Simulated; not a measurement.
## Quasiparticle gap of SbAs (honeycomb multilayer)

Wanted: the fundamental gap of SbAs (honeycomb multilayer) with a many-body correction, and what it costs.

Calculated with an electronic-structure code; PBE, then G0W0 on it, plane waves, PAW.

Report form: the programs' logs are mostly left out.

### 1. The structure

The cell holds 4 atoms: 2 As and 2 Sb. Its edges and angles: a = 3.860 Å, b = 3.860 Å, c = 39.900 Å, α = 90.0°, β = 90.0°, γ = 120.0°. Regions: layer 1 (AsSb-hc), 2 atoms (1 As and 1 Sb); layer 2 (AsSb-hc), 2 atoms (1 As and 1 Sb). Vacuum lies along c.

Coordinates:

```cif
data_structure
_symmetry_space_group_name_H-M 'P 1'
_symmetry_Int_Tables_number 1
_cell_length_a 3.8600
_cell_length_b 3.8600
_cell_length_c 39.9000
_cell_angle_alpha 90.000
_cell_angle_beta 90.000
_cell_angle_gamma 120.000
_cell_volume 514.85
loop_
_atom_site_label
_atom_site_type_symbol
_atom_site_fract_x
_atom_site_fract_y
_atom_site_fract_z
_atom_site_occupancy
As1 As 0.33333 0.66667 0.45865 1
Sb2 Sb 0.66667 0.33333 0.42055 1
As3 As 0.66667 0.33333 0.57945 1
Sb4 Sb 0.33333 0.66667 0.54135 1
```

The start is a generated structure, not a measured one. At the settings of the band run the largest force is still 0.07 eV/Å. Spin-orbit coupling is left out unless a step names it. The Coulomb interaction is cut off across the vacuum.

### 2. Relaxing the structure

A relaxation at this level of theory: leftover forces would pass straight into the levels.

This step: DFT, PBE-D3(BJ), plane waves, PAW; PAW set soft_1.

Contents of input.yaml:

```yaml
crystal:
  lattice:
    - [3.86, 0.0, 0.0]
    - [-1.93, 3.3428580586, 0.0]
    - [0.0, 0.0, 39.9]
  atoms:
    - { symbol: As, position: [0.3333333333, 0.6666666667, 0.4586466166] }
    - { symbol: Sb, position: [0.6666666667, 0.3333333333, 0.4205513785] }
    - { symbol: As, position: [0.6666666667, 0.3333333333, 0.5794486215] }
    - { symbol: Sb, position: [0.3333333333, 0.6666666667, 0.5413533834] }
  periodic: [true, true, false]
kpoints:
  mp_grid: { grid: [6, 6, 1] }
hamiltonian:
  xc: pbe
  dispersion: d3bj
  pseudopotentials: { kind: paw, paw: { folder: soft_1 } }
scf:
  occupations: { method: fermi_dirac, width: 0.02 }
relax:
  f_tol: 0.01
  max_steps: 100
  cell: {}
```

Run with:

```sh
dft run input.yaml --threads 4 --pin off --max-ram 17510MiB --backend cpu --events-out ev --progress --plain --runs-dir out
```

The job ended after 32 s (4 threads of Arm Neoverse N1, shared host; peak memory 0.79 GiB; 2.1 min of CPU time).

The steps of the relaxation:

```tsv
step	energy less that of the first step (eV)	largest force component (eV/Å)	volume (Å³)
1	0.0000	0.4882	514.85
2	-0.0493	0.6793	515.64
3	-0.0906	0.0773	513.97
4	-0.0961	0.0214	512.49
5	-0.0974	0.0147	510.75
6	-0.0985	0.0072	507.39
7*	-0.0983	0.0071	507.39
```

Relaxation steps marked * repeat the geometry before them on a plane-wave basis chosen anew for their cell, so energy and pressure can jump there.

The run keeps the 6 symmetry operations that it works with, so distortions that break them were not tested.

```tsv
cell as run	before	after	change
a (Å)	3.860	3.832	-0.7 %
b (Å)	3.860	3.832	-0.7 %
```

The atoms that moved most (Å, along periodic axes as changes of fractional coordinates times the final cell, across vacuum about the mean position):

```tsv
atom	dx	dy	dz	length
Sb4	0.000	0.000	0.294	0.294
As1	0.000	0.000	-0.294	0.294
Sb2	0.000	0.000	-0.290	0.290
As3	0.000	0.000	0.290	0.290
```

The relaxed structure:

```xyz
4
Lattice="3.8319 0.0000 0.0000 -1.9160 3.3186 0.0000 0.0000 0.0000 39.9000" Properties=species:S:1:pos:R:3
As    0.0000    2.2124   18.0064
Sb    1.9160    1.1062   16.4900
As    1.9160    1.1062   23.4099
Sb    0.0000    2.2124   21.8937
```

### 3. The PBE band structure

The cheap functional maps the bands first; the places of the edges decide which points the dearer methods must see.

This step: DFT, PBE, plane waves, PAW; PAW set soft_1.

The cell differs from the one that the last finished run ended in (c 39.900 → 37.000 Å).

Contents of input.yaml:

```yaml
crystal:
  lattice:
    - [3.8319398262, 0.0, 0.0]
    - [-1.9159699131, 3.3185572352, 0.0]
    - [0.0, 0.0, 37.0]
  atoms:
    - { symbol: As, position: [0.3333333333, 0.6666666667, 0.4474723202] }
    - { symbol: Sb, position: [0.6666666667, 0.3333333333, 0.4064877876] }
    - { symbol: As, position: [0.6666666667, 0.3333333333, 0.5935122124] }
    - { symbol: Sb, position: [0.3333333333, 0.6666666667, 0.5525328029] }
  periodic: [true, true, false]
kpoints:
  mp_grid: { grid: [6, 6, 1] }
  band_path:
    path:
      - [0, 0, 0]
      - [0.5, 0, 0]
      - [0.3333333333333, 0.3333333333333, 0]
      - [0, 0, 0]
    npoints: 10
hamiltonian:
  xc: pbe
  pseudopotentials: { kind: paw, paw: { folder: soft_1 } }
scf:
  occupations: { method: fermi_dirac, width: 0.02 }
  n_extra_bands: 5
output:
  eigenvalues: true
  forces: true
  stress: true
  write_density: true
  write_potential: true
  elf: true
  volumetric_format: npy
```

Run time: 17 s. Hardware: 4 threads; peak memory 0.88 GiB.

Numbers from this step:

```
filled bands                    : 30
gap                             : 1.051 eV
valence top at                  : Γ
conduction bottom at            : k = (0.000, 0.333, 0.000)
least direct gap                : 1.477 eV
cell height                     : 37 Å
thickness between outer atoms   : 6.920 Å
ionisation potential (top face) : 5.245 eV
electron affinity (top face)    : 4.193 eV
```

The gap is indirect, with the least direct gap 0.43 eV higher.

The electronic bands at the labelled points (eV, zero at the top of the highest nominally filled band):

```tsv
point	band 27	band 28	band 29	band 30	band 31	band 32	band 33	band 34
Γ	-0.21	-0.19	0.00	0.00	1.55	2.05	3.11	3.11
halfway	-1.23	-1.08	-1.02	-0.21	1.27	1.73	3.53	3.79
M	-1.94	-1.90	-1.69	-1.40	1.45	1.77	2.35	3.22
halfway	-2.63	-2.26	-1.89	-1.38	1.79	2.32	3.01	3.22
K	-2.53	-2.14	-1.93	-1.59	1.26	1.77	3.31	3.44
halfway	-2.23	-2.02	-1.03	-0.20	2.09	2.56	3.00	3.22
Γ	-0.21	-0.19	0.00	0.00	1.55	2.05	3.11	3.11
```

ELF in the ca plane at fractional y = 0.333, with atoms of Sb and As within 0.2 Å of it. It is the smooth field of the valence electrons, not physical close to the nuclei.

Ten even steps from '0' (0.00) to '9' (0.88), each cell a mean:
```
00000000000001367875445654321001344467777887
00000000000013689864223442100000012356656899
00000000000025799851002332000000001345312799
00000000000025899851002332000000001245212799
00000000000014799863123442100000012356546899
00000000000001468875445554321001234467777887
00000000000000124555456666652002565556665543
00000000000000000112235666763004775444421100
00000000000000000011235567773004775444321000
00000000000000013454456666652003665555655432
```
Columns run along c (16.0 Å, from fractional 0.21 to 0.64 of the cell), rows up along a (3.8 Å). Atoms in or near the plane, at fractional coordinates: Sb at (0.41, 0.67), As at (0.59, 0.67).

Electrostatic potential energy in the ca plane at fractional y = 0.333, with atoms of Sb and As within 0.2 Å of it. With pseudopotentials it is smooth inside the atoms' cores, unlike the true potential.

Ten even steps from '0' (-39 eV) to '9' (0 eV), each cell a mean:
```
99999999999999999986447889999999999888766899
99999999999999999840002689999999999986465589
99999999999999999720000489999999999984799569
99999999999999999710000489999999999984899669
99999999999999999840001689999999999986476579
99999999999999999975336889999999999888655799
99999999999999999998888888999999988788889999
99999999999999999999998877899999987678999999
99999999999999999999998877899999987678999999
99999999999999999998888888999999988788899999
```
Columns run along c (16.0 Å, from fractional 0.21 to 0.64 of the cell; values clipped at the 3rd and 97th percentile), rows up along a (3.8 Å). Atoms in or near the plane, at fractional coordinates: Sb at (0.41, 0.67), As at (0.59, 0.67).

### 4. One-shot GW

Now the one-shot GW correction: screening in the RPA, then the self-energy of the levels asked for. This step takes PAW set soft_1 files.

This step: G0W0 on PBE, plane waves, PAW; PAW set soft_1.

input.yaml, the sections that differ from step 3:

```yaml
kpoints:
  mp_grid: { grid: [6, 6, 1] }
scf:
  occupations: { method: fixed }
  convergence: { dr2_threshold: 1.0e-10 }
gw:
  n_empty_bands: 559
  ecut_chi: 65.0
  qp_bands: [v2, c2]
  qp_kpoints: band_edges
  screening: { model: contour_deformation }
# crystal, hamiltonian: as in step 3
# output: removed
```

Elapsed: 17 min, on 4 threads; peak memory 7.1 GiB.

This step gave:

| Property | Result |
| --- | --- |
| bands summed | 589 |
| plane waves in the screening matrix | 595 |
| q-points in the mesh | 36 |
| G0W0 gap on the mesh | 1.624 eV |
| k of the valence top | 0, 0, 0 |
| k of the conduction bottom | 0, 0.3333, 0 |
| starting gap on the mesh | 1.051 eV |
| Z at the valence top | 0.7301 |
| Z at the conduction bottom | 0.7465 |
| least direct G0W0 gap on the computed points | 2.319 eV |

The gap on the mesh goes from 1.05 eV to 1.62 eV, a correction of +0.57 eV. Between the two edge states, bare exchange in place of the xc potential would open the gap by 4.44 eV, and correlation takes back 3.86 eV.

Limits: finite bands, cutoff and mesh; coarse mesh for a sheet; no spin-orbit coupling. v1 is the top filled band, c1 the lowest empty one. Levels before and after the correction, in eV, zero at the valence-band top of each column:

```tsv
	conduction bottom	valence top
Kohn-Sham	1.05	0.00
G0W0	1.62	0.00
```

```tsv
	level	occupation	energy (eV)
Kohn-Sham	Γ v2-v1	2	0.000
Kohn-Sham	Γ c1	0	1.547
Kohn-Sham	Γ c2	0	2.054
Kohn-Sham	(0 0.333 0) v2	2	-1.280
Kohn-Sham	(0 0.333 0) v1	2	-0.628
Kohn-Sham	(0 0.333 0) c1	0	1.051
Kohn-Sham	(0 0.333 0) c2	0	1.646
G0W0	Γ v2-v1	2	0.000
G0W0	Γ c1	0	2.324
G0W0	Γ c2	0	2.875
G0W0	(0 0.333 0) v2	2	-1.431
G0W0	(0 0.333 0) v1	2	-0.695
G0W0	(0 0.333 0) c1	0	1.624
G0W0	(0 0.333 0) c2	0	2.268
```

The parts of the quasiparticle energy at the two band edges (eV; QP = start + Σx + Σc − Vxc):

```tsv
run	edge	start	Σx	Σc	Vxc	Z	QP
G0W0	valence top	-4.97	-15.66	0.90	-14.44	0.73	-5.30
G0W0	conduction bottom	-3.92	-7.93	-2.96	-11.14	0.75	-3.67
```

### 5. What spin-orbit coupling does to the gap

Spin-orbit coupling can split or shift the edges; a non-collinear run measures by how much.

This step: DFT, PBE with spin-orbit coupling, plane waves, PAW; PAW set soft_1.

Contents of input.yaml:

```yaml
crystal:
  lattice:
    - [3.8319398262, 0.0, 0.0]
    - [-1.9159699131, 3.3185572352, 0.0]
    - [0.0, 0.0, 37.0]
  atoms:
    - { symbol: As, position: [0.3333333333, 0.6666666667, 0.4474723202] }
    - { symbol: Sb, position: [0.6666666667, 0.3333333333, 0.4064877876] }
    - { symbol: As, position: [0.6666666667, 0.3333333333, 0.5935122124] }
    - { symbol: Sb, position: [0.3333333333, 0.6666666667, 0.5525328029] }
  periodic: [true, true, false]
kpoints:
  mp_grid: { grid: [6, 6, 1] }
  band_path:
    path:
      - [0.0, 0.0, 0.0]
      - [0.5, 0.0, 0.0]
      - [0.3333333333, 0.3333333333, 0.0]
      - [0.0, 0.3333333333, 0.0]
      - [0.25, 0.0, 0.0]
    npoints: 1
hamiltonian:
  xc: pbe
  pseudopotentials: { kind: paw_fr, paw: { folder: soft_1 } }
scf:
  occupations: { method: fermi_dirac, width: 0.02 }
  n_extra_bands: 10
magnetization:
  noncollinear: true
  spin_orbit: true
output:
  eigenvalues: true
  forces: true
  stress: true
```

Run time: 53 s. Hardware: 4 threads; peak memory 2.5 GiB.

Numbers from this step:

* gap: 0.8578 eV
* valence top at: Γ
* conduction bottom at: k = (0.000, 0.333, 0.000)
* least direct gap: 1.359 eV
* cell height: 37 Å
* thickness between outer atoms: 6.920 Å
* ionisation potential (top face): 5.069 eV
* electron affinity (top face): 4.211 eV

The gap stands −0.19 eV against PBE.

With spin-orbit coupling the PBE gap goes from 1.051 eV to 0.858 eV, a change of −0.193 eV, read at the same corners and edge points and on the mesh. Added to the G0W0 gap, 1.624 eV, it gives 1.430 eV.

### 6. Results

- PBE gap: 1.05 eV, indirect
- G0W0 gap on the mesh: 1.62 eV, from k = Γ to k = (0.000, 0.333, 0.000)
- with the spin-orbit change: 1.43 eV
- GW settings: 6×6×1 mesh, 559 empty bands, screening to 65 eV, PAW set soft_1 files
- known limits: not at the basis limit; coarse mesh for a sheet

In words: The correction moves the gap on the mesh from 1.05 eV to 1.62 eV (+0.57 eV): the valence edge shifts by −0.33 eV and the conduction edge by +0.25 eV on the run's own scale; in a sheet such absolute shifts are far from their band limit. Z is 0.73 and 0.75 at the edges, as usual for well-defined quasiparticles. The GW step took 17 min, about 61 times the 17 s of the PBE step. The run is at finite bands, cutoff and mesh; with a second rung (260 bands and 36 eV gave 1.46 eV, 589 bands and 65 eV 1.62 eV), a line in one over the bands estimates the limit at 1.76 eV on this mesh. The mesh in the plane is coarse for a sheet; gap and any exciton binding can still move on denser ones.

[Paths, hosts, dates, memory and timing lines, banners, echoed tables and standing remarks are left out of the program output.]

[Logs are printed without paths, hosts, clocks, repeated set-up lines and the standing remarks that a program may print on its own settings, such as how far it seeks lower states.]

[Runs of the session that timed out or met a known fault of the program may be left out.]

[Cells called generated may have been cut or substituted from an entry of the Crystallography Open Database or the Materials Project.]

[Hosts, paths, dates, database ids (printed as entryN), source tags and the programs' standing remarks are cut or masked in the printed files.]
